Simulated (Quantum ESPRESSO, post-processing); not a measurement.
# 1T-ZrS2, layer by layer, part 7 of 7

Wanted: polarisability and band edges of 1T-ZrS2, layer by layer.

Quantum ESPRESSO 7.5; plane-wave DFT, PBE, GBRV ultrasoft pseudopotentials.

So far. Step 10 (Variable-cell relaxation, 2 layers):  The last row is no step: it is a fresh SCF in the final cell with a new plane-wave basis, +0 meV from the row before. Step 14 (Potential by pp.x, 2 layers): The slope in the vacuum is 0.100 eV/Å for an applied 0.10 V/Å, as it should be.

## Step 15: Bands along a path, 2 layers: no field

Input file n2.f0.bands.in:

```
&control
  prefix = 'n2.f0.bands'
  outdir = './out'
  pseudo_dir = './pseudo'
  calculation = 'bands'
  tefield = .true.
  dipfield = .true.
/
&system
  ibrav = 0
  nat = 6
  ntyp = 2
  ecutwfc = 40
  ecutrho = 200
  occupations = 'smearing'
  smearing = 'fd'
  degauss = 0.004
  edir = 3
  emaxpos = 0.97
  eopreg = 0.04
  eamp = 0.0
  nbnd = 28
/
&electrons
  conv_thr = 1e-07
  mixing_beta = 0.4
  electron_maxstep = 120
  mixing_mode = 'local-TF'
/
ATOMIC_SPECIES
  S   32.0600  s_pbe_v1.4.uspp.F.UPF
  Zr  91.2240  zr_pbe_v1.uspp.F.UPF
CELL_PARAMETERS angstrom
  3.64332801100000 0.00000000000000 0.00000000000000
  -1.82166400500000 3.15521461200000 0.00000000000000
  0.00000000000000 0.00000000000000 26.60160826000000
ATOMIC_POSITIONS crystal
  S   0.666666666700 0.333333333300 0.336699285700
  Zr  0.000000000000 0.000000000000 0.391592015400
  S   0.333333333300 0.666666666700 0.446372898600
  S   0.666666666700 0.333333333300 0.553627101400
  Zr  0.000000000000 0.000000000000 0.608407984600
  S   0.333333333300 0.666666666700 0.663300714300
K_POINTS crystal_b
4
  0.0000000000 0.0000000000 0.0000000000 12
  0.5000000000 0.0000000000 0.0000000000 12
  0.3333333333 0.3333333333 0.0000000000 12
  0.0000000000 0.0000000000 0.0000000000 1
```

Launch:

```console
$ cp -r out/n2.f0.save out/n2.f0.bands.save
$ cp out/n2.f0.xml out/n2.f0.bands.xml
$ OMP_NUM_THREADS=1 mpirun -n 4 pw.x -nk 4 -in n2.f0.bands.in > n2.f0.bands.out
```

What it wrote:

```text
[banner, memory and clock lines left out]
Program PWSCF v.7.5 starts

          URL

     Presently no symmetry can be used with electric field

     Atomic positions and unit cell read from directory:
     ./out/n2.f0.bands.save/

     G-vector sticks info

     bravais-lattice index     =            0
     lattice parameter (alat)  =       6.8849  a.u.
     unit-cell volume          =    2063.6292 (a.u.)^3
     number of atoms/cell      =            6
     number of atomic types    =            2
     number of electrons       =        48.00
     number of Kohn-Sham states=           28
     kinetic-energy cutoff     =      40.0000  Ry
     charge density cutoff     =     200.0000  Ry
     Exchange-correlation= SLA  PW   PBE  PBE
                           (   1   4   3   4   0   0   0)

     celldm(1)=   6.884892  celldm(2)=   0.000000  celldm(3)=   0.000000
     celldm(4)=   0.000000  celldm(5)=   0.000000  celldm(6)=   0.000000

     crystal axes: (cart. coord. in units of alat)
               a(1) = (   1.000000   0.000000   0.000000 )
               a(2) = (  -0.500000   0.866025   0.000000 )
               a(3) = (   0.000000   0.000000   7.301458 )

     reciprocal axes: (cart. coord. in units 2 pi/alat)
               b(1) = (  1.000000  0.577350 -0.000000 )
               b(2) = (  0.000000  1.154701  0.000000 )
               b(3) = (  0.000000 -0.000000  0.136959 )

     PseudoPot. # 1 for S  read from file:
     ./pseudo/s_pbe_v1.4.uspp.F.UPF
     Pseudo is Ultrasoft + core correction, Zval =  6.0
     Generated by new atomic code, or converted to UPF format
     Using radial grid of  907 points,  6 beta functions with:
                l(1) =   0
                l(2) =   0
                l(3) =   1
                l(4) =   1
                l(5) =   2
                l(6) =   2
     Q(r) pseudized with  8 coefficients,  rinner =    1.300   1.300   1.300
                                                       1.300   1.300

     PseudoPot. # 2 for Zr read from file:
     ./pseudo/zr_pbe_v1.uspp.F.UPF
     Pseudo is Ultrasoft + core correction, Zval = 12.0
     Generated by new atomic code, or converted to UPF format
     Using radial grid of  887 points,  6 beta functions with:
                l(1) =   0
                l(2) =   0
                l(3) =   1
                l(4) =   1
                l(5) =   2
                l(6) =   2
     Q(r) pseudized with  6 coefficients,  rinner =    1.200   1.200   1.200
                                                       1.200   1.200

     atomic species   valence    mass     pseudopotential
     S                 6.00    32.06000     S ( 1.00)
     Zr               12.00    91.22400     Zr( 1.00)

     No symmetry found

   Cartesian axes

     site n.     atom                  positions (alat units)
         1        S      tau(   1) = (   0.5000000   0.2886751   2.4583959  )
         2        Zr     tau(   2) = (   0.0000000   0.0000000   2.8591928  )
         3        S      tau(   3) = (   0.0000000   0.5773503   3.2591732  )
         4        S      tau(   4) = (   0.5000000   0.2886751   4.0422853  )
         5        Zr     tau(   5) = (   0.0000000   0.0000000   4.4422656  )
         6        S      tau(   6) = (   0.0000000   0.5773503   4.8430626  )

     number of k points=    37  Fermi-Dirac smearing, width (Ry)=  0.0040
                       cart. coord. in units 2pi/alat
        k(    1) = (   0.0000000   0.0000000   0.0000000), wk =   0.0540541
        k(    2) = (   0.0416667   0.0240563   0.0000000), wk =   0.0540541
        k(    3) = (   0.0833333   0.0481125   0.0000000), wk =   0.0540541
        k(    4) = (   0.1250000   0.0721688   0.0000000), wk =   0.0540541
        k(    5) = (   0.1666667   0.0962250   0.0000000), wk =   0.0540541
        k(    6) = (   0.2083333   0.1202813   0.0000000), wk =   0.0540541
        k(    7) = (   0.2500000   0.1443376   0.0000000), wk =   0.0540541
        k(    8) = (   0.2916667   0.1683938   0.0000000), wk =   0.0540541
        k(    9) = (   0.3333333   0.1924501   0.0000000), wk =   0.0540541
        k(   10) = (   0.3750000   0.2165064   0.0000000), wk =   0.0540541
        k(   11) = (   0.4166667   0.2405626   0.0000000), wk =   0.0540541
        k(   12) = (   0.4583333   0.2646189   0.0000000), wk =   0.0540541
        k(   13) = (   0.5000000   0.2886751   0.0000000), wk =   0.0540541
        k(   14) = (   0.4861111   0.3127314   0.0000000), wk =   0.0540541
        k(   15) = (   0.4722222   0.3367877   0.0000000), wk =   0.0540541
        k(   16) = (   0.4583333   0.3608439   0.0000000), wk =   0.0540541
        k(   17) = (   0.4444444   0.3849002   0.0000000), wk =   0.0540541
        k(   18) = (   0.4305556   0.4089564   0.0000000), wk =   0.0540541
        k(   19) = (   0.4166667   0.4330127   0.0000000), wk =   0.0540541
        k(   20) = (   0.4027778   0.4570690   0.0000000), wk =   0.0540541
        k(   21) = (   0.3888889   0.4811252   0.0000000), wk =   0.0540541
        k(   22) = (   0.3750000   0.5051815   0.0000000), wk =   0.0540541
        k(   23) = (   0.3611111   0.5292377   0.0000000), wk =   0.0540541
        k(   24) = (   0.3472222   0.5532940   0.0000000), wk =   0.0540541
        k(   25) = (   0.3333333   0.5773503   0.0000000), wk =   0.0540541
        k(   26) = (   0.3055556   0.5292377   0.0000000), wk =   0.0540541
        k(   27) = (   0.2777778   0.4811252   0.0000000), wk =   0.0540541
        k(   28) = (   0.2500000   0.4330127   0.0000000), wk =   0.0540541
        k(   29) = (   0.2222222   0.3849002   0.0000000), wk =   0.0540541
        k(   30) = (   0.1944444   0.3367877   0.0000000), wk =   0.0540541
        k(   31) = (   0.1666667   0.2886751   0.0000000), wk =   0.0540541
        k(   32) = (   0.1388889   0.2405626   0.0000000), wk =   0.0540541
        k(   33) = (   0.1111111   0.1924501   0.0000000), wk =   0.0540541
        k(   34) = (   0.0833333   0.1443376   0.0000000), wk =   0.0540541
        k(   35) = (   0.0555556   0.0962250   0.0000000), wk =   0.0540541
        k(   36) = (   0.0277778   0.0481125   0.0000000), wk =   0.0540541
        k(   37) = (   0.0000000   0.0000000   0.0000000), wk =   0.0540541

     Dense  grid:    98639 G-vectors     FFT dimensions: (  32,  32, 240)

     Smooth grid:    70379 G-vectors     FFT dimensions: (  27,  27, 216)

     The potential is recalculated from file :
     ./out/n2.f0.bands.save/charge-density

     negative rho (up, down):  1.260E-01 0.000E+00

     Adding external electric field

     Computed dipole along edir(3) :
        Dipole               -0.0001 Ry au,         -0.0002 Debye
        Dipole field         -0.0000 Ry au,

[...]
-12.1066 -12.0393 -11.5552 -11.4869  -4.8064  -4.7382  -3.4902  -3.1248
    -2.9283  -2.8208  -2.7552  -2.6399  -1.9259  -1.4666  -1.3261  -1.2953
     0.6116   0.7113   3.0200   3.0263

          k = 0.4861 0.3127 0.0000 (  8844 PWs)   bands (ev):

   -49.2665 -49.2663 -27.4768 -27.4766 -27.2949 -27.2946 -27.2606 -27.2604
   -12.1026 -12.0356 -11.5567 -11.4891  -4.7970  -4.7297  -3.4981  -3.1512
    -2.9216  -2.8026  -2.7498  -2.6351  -1.9194  -1.5082  -1.3336  -1.3304
     0.6418   0.7450   3.0154   3.0211

          k = 0.4722 0.3368 0.0000 (  8840 PWs)   bands (ev):

   -49.2664 -49.2662 -27.4747 -27.4745 -27.2945 -27.2943 -27.2647 -27.2645
   -12.0909 -12.0247 -11.5612 -11.4957  -4.7689  -4.7044  -3.5206  -3.2147
    -2.9025  -2.7630  -2.7341  -2.6213  -1.9013  -1.6231  -1.4400  -1.3452
     0.7254   0.8379   3.0030   3.0068

          k = 0.4583 0.3608 0.0000 (  8845 PWs)   bands (ev):

   -49.2662 -49.2660 -27.4712 -27.4710 -27.2940 -27.2938 -27.2714 -27.2712
   -12.0719 -12.0070 -11.5686 -11.5065  -4.7227  -4.6626  -3.5537  -3.2936
    -2.8729  -2.7212  -2.7096  -2.5999  -1.8754  -1.7910  -1.5954  -1.3727
     0.8466   0.9715   2.9860   2.9867

          k = 0.4444 0.3849 0.0000 (  8841 PWs)   bands (ev):

   -49.2660 -49.2658 -27.4663 -27.4661 -27.2934 -27.2931 -27.2805 -27.2803
   -12.0460 -11.9832 -11.5787 -11.5213  -4.6589  -4.6050  -3.5931  -3.3756
    -2.8358  -2.6867  -2.6788  -2.5732  -1.9904  -1.8513  -1.7739  -1.4146
     0.9904   1.1271   2.9649   2.9673

          k = 0.4306 0.4090 0.0000 (  8823 PWs)   bands (ev):

   -49.2657 -49.2655 -27.4602 -27.4600 -27.2926 -27.2923 -27.2915 -27.2913
   -12.0144 -11.9541 -11.5913 -11.5398  -4.5787  -4.5325  -3.6347  -3.4545
    -2.7965  -2.6678  -2.6448  -2.5434  -2.2002  -1.9745  -1.8138  -1.4723
     1.1462   1.2905   2.9451   2.9476

          k = 0.4167 0.4330 0.0000 (  8815 PWs)   bands (ev):

   -49.2654 -49.2652 -27.4529 -27.4527 -27.3043 -27.3041 -27.2917 -27.2914
   -11.9779 -11.9211 -11.6059 -11.5615  -4.4835  -4.4463  -3.6752  -3.5259
    -2.7733  -2.6829  -2.6138  -2.5107  -2.3873  -2.1399  -1.7971  -1.5463
     1.3074   1.4514   2.9243   2.9277

          k = 0.4028 0.4571 0.0000 (  8833 PWs)   bands (ev):

   -49.2650 -49.2648 -27.4445 -27.4443 -27.3183 -27.3181 -27.2908 -27.2905
   -11.9381 -11.8856 -11.6222 -11.5858  -4.3751  -4.3478  -3.7119  -3.5874
    -2.8359  -2.7612  -2.5871  -2.4747  -2.4745  -2.2470  -1.7909  -1.6358
     1.4701   1.6025   2.8895   2.8921

          k = 0.3889 0.4811 0.0000 (  8835 PWs)   bands (ev):

   -49.2647 -49.2645 -27.4352 -27.4350 -27.3331 -27.3329 -27.2899 -27.2896
   -11.8966 -11.8493 -11.6396 -11.6122  -4.2560  -4.2388  -3.7431  -3.6368
    -3.0048  -2.9051  -2.5390  -2.4634  -2.4377  -2.2846  -1.7976  -1.7388
     1.6308   1.7369   2.7955   2.8472

          k = 0.3750 0.5052 0.0000 (  8805 PWs)   bands (ev):

   -49.2644 -49.2642 -27.4249 -27.4247 -27.3482 -27.3480 -27.2891 -27.2888
   -11.8552 -11.8144 -11.6574 -11.6395  -4.1301  -4.1214  -3.7673  -3.6726
    -3.1999  -3.0791  -2.4740  -2.4272  -2.4039  -2.2800  -1.8519  -1.8157
     1.7839   1.8472   2.6994   2.7999

          k = 0.3611 0.5292 0.0000 (  8835 PWs)   bands (ev):

   -49.2642 -49.2640 -27.4139 -27.4137 -27.3631 -27.3629 -27.2885 -27.2882
   -11.8164 -11.7837 -11.6745 -11.6662  -4.0049  -3.9996  -3.7827  -3.6925
    -3.3884  -3.2521  -2.4130  -2.3773  -2.3761  -2.2571  -1.9712  -1.8401
     1.9185   1.9260   2.6236   2.7602

          k = 0.3472 0.5533 0.0000 (  8815 PWs)   bands (ev):

   -49.2640 -49.2638 -27.4023 -27.4021 -27.3772 -27.3770 -27.2881 -27.2878
   -11.7836 -11.7630 -11.6889 -11.6880  -3.8986  -3.8878  -3.7791  -3.6919
    -3.5579  -3.3989  -2.3782  -2.3617  -2.2987  -2.2294  -2.0919  -1.8625
     1.9692   2.0126   2.5933   2.7020

          k = 0.3333 0.5774 0.0000 (  8823 PWs)   bands (ev):

   -49.2640 -49.2638 -27.3905 -27.3903 -27.3900 -27.3898 -27.2879 -27.2876
   -11.7630 -11.7629 -11.6959 -11.6954  -3.8501  -3.8501  -3.7192  -3.6796
    -3.6792  -3.4675  -2.3614  -2.3612  -2.2127  -2.2057  -2.2056  -1.8721
     1.9814   2.0437   2.6319   2.6319

          k = 0.3056 0.5292 0.0000 (  8827 PWs)   bands (ev):

   -49.2642 -49.2640 -27.4111 -27.4109 -27.3652 -27.3650 -27.2886 -27.2883
   -11.8079 -11.7673 -11.6895 -11.6829  -3.9718  -3.9513  -3.7961  -3.6807
    -3.4421  -3.2832  -2.4244  -2.4125  -2.3631  -2.1842  -2.0139  -1.8276
     1.9530   1.9808   2.4849   2.7194

          k = 0.2778 0.4811 0.0000 (  8827 PWs)   bands (ev):

   -49.2651 -49.2649 -27.4227 -27.4225 -27.3400 -27.3398 -27.2908 -27.2906
   -11.8626 -11.7864 -11.7110 -11.6885  -4.0740  -4.0686  -3.8096  -3.6357
    -3.1967  -3.0196  -2.5552  -2.4906  -2.4417  -2.2041  -1.8011  -1.7103
     1.8921   1.8974   2.3423   2.5929

          k = 0.2500 0.4330 0.0000 (  8849 PWs)   bands (ev):

   -49.2666 -49.2664 -27.4234 -27.4232 -27.3163 -27.3161 -27.2940 -27.2938
   -11.9219 -11.7986 -11.7673 -11.7387  -4.0837  -4.0639  -3.8353  -3.5934
    -3.0140  -2.8011  -2.6327  -2.5212  -2.5050  -2.2603  -1.5781  -1.5463
     1.8039   1.8357   2.2079   2.4588

          k = 0.2222 0.3849 0.0000 (  8835 PWs)   bands (ev):

   -49.2687 -49.2685 -27.4127 -27.4125 -27.3053 -27.3050 -27.2879 -27.2877
   -12.0072 -11.8434 -11.8324 -11.7922  -3.9925  -3.9860  -3.8219  -3.5815
    -3.0130  -2.7033  -2.6600  -2.4599  -2.4253  -2.2959  -1.3578  -1.3494
     1.7049   1.7831   2.0797   2.3219

          k = 0.1944 0.3368 0.0000 (  8807 PWs)   bands (ev):

   -49.2714 -49.2712 -27.3912 -27.3910 -27.3113 -27.3110 -27.2684 -27.2682
   -12.1416 -11.9792 -11.8727 -11.7825  -4.0020  -3.7992  -3.6280  -3.5861
    -3.1936  -2.7729  -2.5892  -2.3501  -2.2462  -2.2076  -1.1617  -1.1328
     1.6274   1.7336   1.9629   2.1793

          k = 0.1667 0.2887 0.0000 (  8811 PWs)   bands (ev):

   -49.2744 -49.2742 -27.3610 -27.3608 -27.3199 -27.3196 -27.2500 -27.2498
   -12.3106 -12.1427 -11.8898 -11.7612  -4.0350  -3.6672  -3.4834  -3.4796
    -3.2538  -2.9100  -2.5170  -2.2868  -1.9996  -1.9733  -1.0214  -0.9176
     1.5901   1.6953   1.8651   2.0319

          k = 0.1389 0.2406 0.0000 (  8785 PWs)   bands (ev):

   -49.2776 -49.2774 -27.3293 -27.3289 -27.3251 -27.3249 -27.2341 -27.2339
   -12.4900 -12.3157 -11.8939 -11.7334  -4.0853  -3.6644  -3.6021  -3.3103
    -3.0173  -2.9863  -2.3728  -2.1975  -1.7064  -1.6698  -0.9704  -0.7351
     1.5863   1.6688   1.7792   1.8841

          k = 0.1111 0.1925 0.0000 (  8739 PWs)   bands (ev):

   -49.2807 -49.2805 -27.3384 -27.3380 -27.2875 -27.2873 -27.2211 -27.2210
   -12.6613 -12.4820 -11.8914 -11.7034  -4.1997  -3.6942  -3.6098  -3.2938
    -2.9499  -2.9384  -2.0180  -1.9581  -1.3909  -1.3373  -1.0259  -0.6195
     1.5905   1.6387   1.6774   1.7342

          k = 0.0833 0.1443 0.0000 (  8741 PWs)   bands (ev):

   -49.2834 -49.2832 -27.3465 -27.3461 -27.2523 -27.2521 -27.2111 -27.2109
   -12.8097 -12.6272 -11.8861 -11.6751  -4.3497  -3.7694  -3.4941  -3.2664
    -2.9703  -2.9574  -1.5558  -1.5378  -1.2059  -1.0461  -1.0053  -0.5894
     1.5421   1.5689   1.5749   1.5830

          k = 0.0556 0.0962 0.0000 (  8719 PWs)   bands (ev):

   -49.2855 -49.2853 -27.3530 -27.3525 -27.2236 -27.2234 -27.2040 -27.2038
   -12.9240 -12.7396 -11.8806 -11.6522  -4.4805  -3.8592  -3.3146  -3.1902
    -3.0239  -3.0000  -1.4415  -1.0996  -1.0090  -0.7757  -0.7120  -0.6246
     1.3956   1.4238   1.4716   1.4853

          k = 0.0278 0.0481 0.0000 (  8709 PWs)   bands (ev):

   -49.2869 -49.2867 -27.3571 -27.3566 -27.2049 -27.2047 -27.1998 -27.1996
   -12.9959 -12.8106 -11.8767 -11.6374  -4.5661  -3.9252  -3.1354  -3.1130
    -3.0648  -3.0377  -1.6505  -0.7634  -0.6368  -0.6084  -0.5609  -0.4905
     1.2806   1.3037   1.3234   1.3440

          k = 0.0000 0.0000 0.0000 (  8651 PWs)   bands (ev):

   -49.2874 -49.2872 -27.3585 -27.3580 -27.1984 -27.1984 -27.1982 -27.1982
   -13.0205 -12.8349 -11.8753 -11.6323  -4.5956  -3.9489  -3.0803  -3.0803
    -3.0524  -3.0524  -1.7463  -0.7543  -0.5043  -0.5043  -0.4128  -0.4128
     1.2371   1.2371   1.2605   1.2605

     XML data file, pseudopotentials, collected wavefunctions

                                        0.00s GPU  (     481 calls)
```

The job ended after 96 s (4 MPI ranks of Arm Neoverse N1, shared host; peak memory 0.45 GiB; 6.4 min of CPU time).

Numbers from this step:

| Quantity | Value |
| --- | --- |
| dipole along the normal | -4.16e-5 e·Å |
| valence top, on the run's zero | -0.4128 eV |
| conduction bottom, on the run's zero | 0.6116 eV |
| gap by band count | 1.024 eV |

Band numbers count within the set of bands kept for display. Electronic bands along the path, in eV, zero at the highest filled level of the SCF mesh; v1 is the highest filled band, c1 the lowest empty one:

| point | v4 | v3 | v2 | v1 | c1 | c2 | c3 | c4 |
| --- | --- | --- | --- | --- | --- | --- | --- | --- |
| Γ | -0.09 | -0.09 | 0.00 | 0.00 | 1.65 | 1.65 | 1.67 | 1.67 |
| halfway | -0.96 | -0.83 | -0.69 | -0.35 | 1.44 | 1.48 | 2.82 | 2.86 |
| M | -1.51 | -1.05 | -0.91 | -0.88 | 1.02 | 1.12 | 3.43 | 3.44 |
| halfway | -1.97 | -1.73 | -1.38 | -1.13 | 1.72 | 1.86 | 3.34 | 3.34 |
| K | -1.80 | -1.79 | -1.79 | -1.46 | 2.39 | 2.46 | 3.04 | 3.04 |
| halfway | -1.59 | -1.56 | -0.61 | -0.50 | 2.00 | 2.11 | 2.28 | 2.44 |
| Γ | -0.09 | -0.09 | 0.00 | 0.00 | 1.65 | 1.65 | 1.67 | 1.67 |

Along this path the valence top lies at Γ and the conduction bottom at M.

## Step 16: Polarisability from the dipole between 0 and 0.1 V/A, 2 layers

Read from the output:

* polarisability a cell: 8.757 Å³
* sheet polarisability 4πα/A: 9.573 Å

The change of the potential energy, second field less first by z:

| z (Å) | change of the potential energy, second field less first (eV) |
| --- | --- |
| 0 | -0.426 |
| 1 | -0.751 |
| 2 | -0.651 |
| 3 | -0.551 |
| 4 | -0.451 |
| 5 | -0.351 |
| 6 | -0.252 |
| 7 | -0.155 |
| 8 | -0.0789 |
| 9 | -0.0555 |
| 10 | -0.0506 |
| 11 | -0.0436 |
| 12 | -0.0389 |
| 13 | -0.0141 |
| 14 | 0.0286 |
| 15 | 0.0413 |
| 16 | 0.0458 |
| 17 | 0.0520 |
| 18 | 0.0596 |
| 19 | 0.104 |
| 20 | 0.193 |
| 21 | 0.292 |
| 22 | 0.391 |
| 23 | 0.491 |
| 24 | 0.591 |
| 25 | 0.691 |
| 26 | 0.477 |

## Step 17: The series side by side

All levels:

| level | sheet polarisability (Å) | gap without a field (eV) | vacuum over the valence top of the mesh (eV) | CPU time (s) |
| --- | --- | --- | --- | --- |
| 1 layer | 4.734 | 1.109 | 6.406 | 768.1 |
| 2 layers | 9.573 | 1.024 | 6.388 | 2429 |

## Step 18: A check by hand

From 1 to 2 layers, over the growth of the distance between the outermost mean planes: (9.573 − 4.734) Å / 5.770 Å = 0.839 = 1 − 1/ε, so ε = 6.2.

## Step 19: Results

```yaml
4pi_alpha_a_of_1_layer: 4.73 Å
gap_along_the_path_1_layer: 1.11 eV
kohn_sham_ionisation_potential_1_layer: 6.41 eV
4pi_alpha_a_of_2_layers: 9.57 Å
gap_along_the_path_2_layers: 1.02 eV
kohn_sham_ionisation_potential_2_layers: 6.39 eV
```

What this shows: The sheet polarisability 4πα/A grows as 4.73 and 9.57 Å for 1 and 2 layers (PBE, GBRV ultrasoft). The last layer adds 5.77 Å between the outermost mean planes and 4.84 Å of 4πα/A; 1 − 1/ε = 0.839 gives ε = 6.2 along the normal for the stacked crystal at this spacing. The gap runs 1.11 and 1.02 eV. Relaxed under PBE-D3(BJ), the lattice constant goes from 3.648 to 3.643 Å. For one layer the induced dipoles at +0.1 and −0.1 V/Å differ in size by 0.1 %, which is SCF noise. The nearest atoms of neighbouring layers lie 3.54 Å apart. With 1 − 1/ε so near one, ε is touchy: 0.1 Å more spacing would give ε = 5.7. One stacking was chosen. The ions are clamped in the field. Semilocal gaps are too small and shrink less with thickness than quasiparticle gaps, which also feel the screening by neighbours. Spin-orbit coupling is left out; depending on the atoms that carry the levels of interest, it can split and shift them by tens to hundreds of meV.

[Logs are printed without paths, hosts, clocks, repeated set-up lines and the standing remarks that a program may print on its own settings, such as how far it seeks lower states.]

[Hosts, paths, dates, database ids (printed as entryN), source tags and the programs' standing remarks are cut or masked in the printed files.]

[Maps of the electrostatic potential energy from the unnamed code leave out the sawtooth potential of an applied field or a dipole correction, so their vacuum need not be flat; planar profiles and work functions include it.]
